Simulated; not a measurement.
Consider SnS (rocksalt (001) film, 3 layers).

The cell holds 6 atoms: 3 Sn and 3 S. Cell: a = 4.101 Å, b = 4.101 Å, c = 34.200 Å, α = 90.0°, β = 90.0°, γ = 90.0°. It derives from SnS. Vacuum lies along c.

```xyz
6
Lattice="4.1012 0.0000 0.0000 0.0000 4.1012 0.0000 0.0000 0.0000 34.2000" Properties=species:S:1:pos:R:3
Sn    0.0000    0.0000   14.3397
S     2.0506    2.0506   14.3413
Sn    2.0506    2.0506   17.1000
S     0.0000    0.0000   17.1000
Sn    0.0000    0.0000   19.8603
S     2.0506    2.0506   19.8587
```

The structure was relaxed with PBEsol (ions only). The runs that relaxed it are not among those shown.

Gaps computed with an electronic-structure code without a self-energy: PBEsol 0.27 eV, PBEsol+SOC 0.17 eV and HSE06 0.67 eV.

Q: Estimate the G0W0@PBEsol gap with 4×4×1 mesh, 461 empty bands, screening to 50 eV, PAW set soft_1 files.

About 0.25 eV: on its mesh the run moves the gap from 0.28 eV by −0.03 eV. Among the scalar-relativistic levels given, PBEsol is nearest (+0.02 eV). Spin-orbit coupling is not in that value; its −0.10 eV at the PBEsol level would bring it to about 0.15 eV. Bands and cutoff are finite, so the gap is not at the basis limit. The miss can reach some tenths of an eV and take either sign; the mesh is an error of its own. In a film the band edges may be surface states, so its gap need not approach the bulk's. At these cutoffs the gaps of films stand short of the band limit, often by tenths of an eV, while the trend with thickness is less touched. The mesh in the plane is coarse for a sheet; gap and any exciton binding can still move on denser ones. The many-body steps are scalar-relativistic: spin-orbit coupling is not in them.

Wall times in the study that this comes from, which may hold more runs than are used here (SnS, 6 atoms, cutoff 420 eV), all on 8 threads of Arm Neoverse V1, shared host:

| run | level | k-mesh | empty bands | screening cutoff | frequencies | wall time |
| --- | --- | --- | --- | --- | --- | --- |
| SCF and bands | PBEsol | 6×6×1 | – | – | – | 6 s |
| G0W0 | PBEsol | 4×4×1 | 461 | 50 eV | contour deformation | 79 s |
| SCF and bands | HSE06 | 4×4×1 | – | – | – | 74 s |
| SCF and bands | PBEsol, spin-orbit | 6×6×1 | – | – | – | 26 s |

[Paths, hosts, dates, memory and timing lines, banners, echoed tables and standing remarks are left out of the program output.]

[Logs are printed without paths, hosts, clocks, repeated set-up lines and the standing remarks that a program may print on its own settings, such as how far it seeks lower states.]

[Runs of the session that timed out or met a known fault of the program may be left out.]

[Cells called generated may have been cut or substituted from an entry of the Crystallography Open Database or the Materials Project.]

[Hosts, paths, dates, database ids (printed as entryN), source tags and the programs' standing remarks are cut or masked in the printed files.]
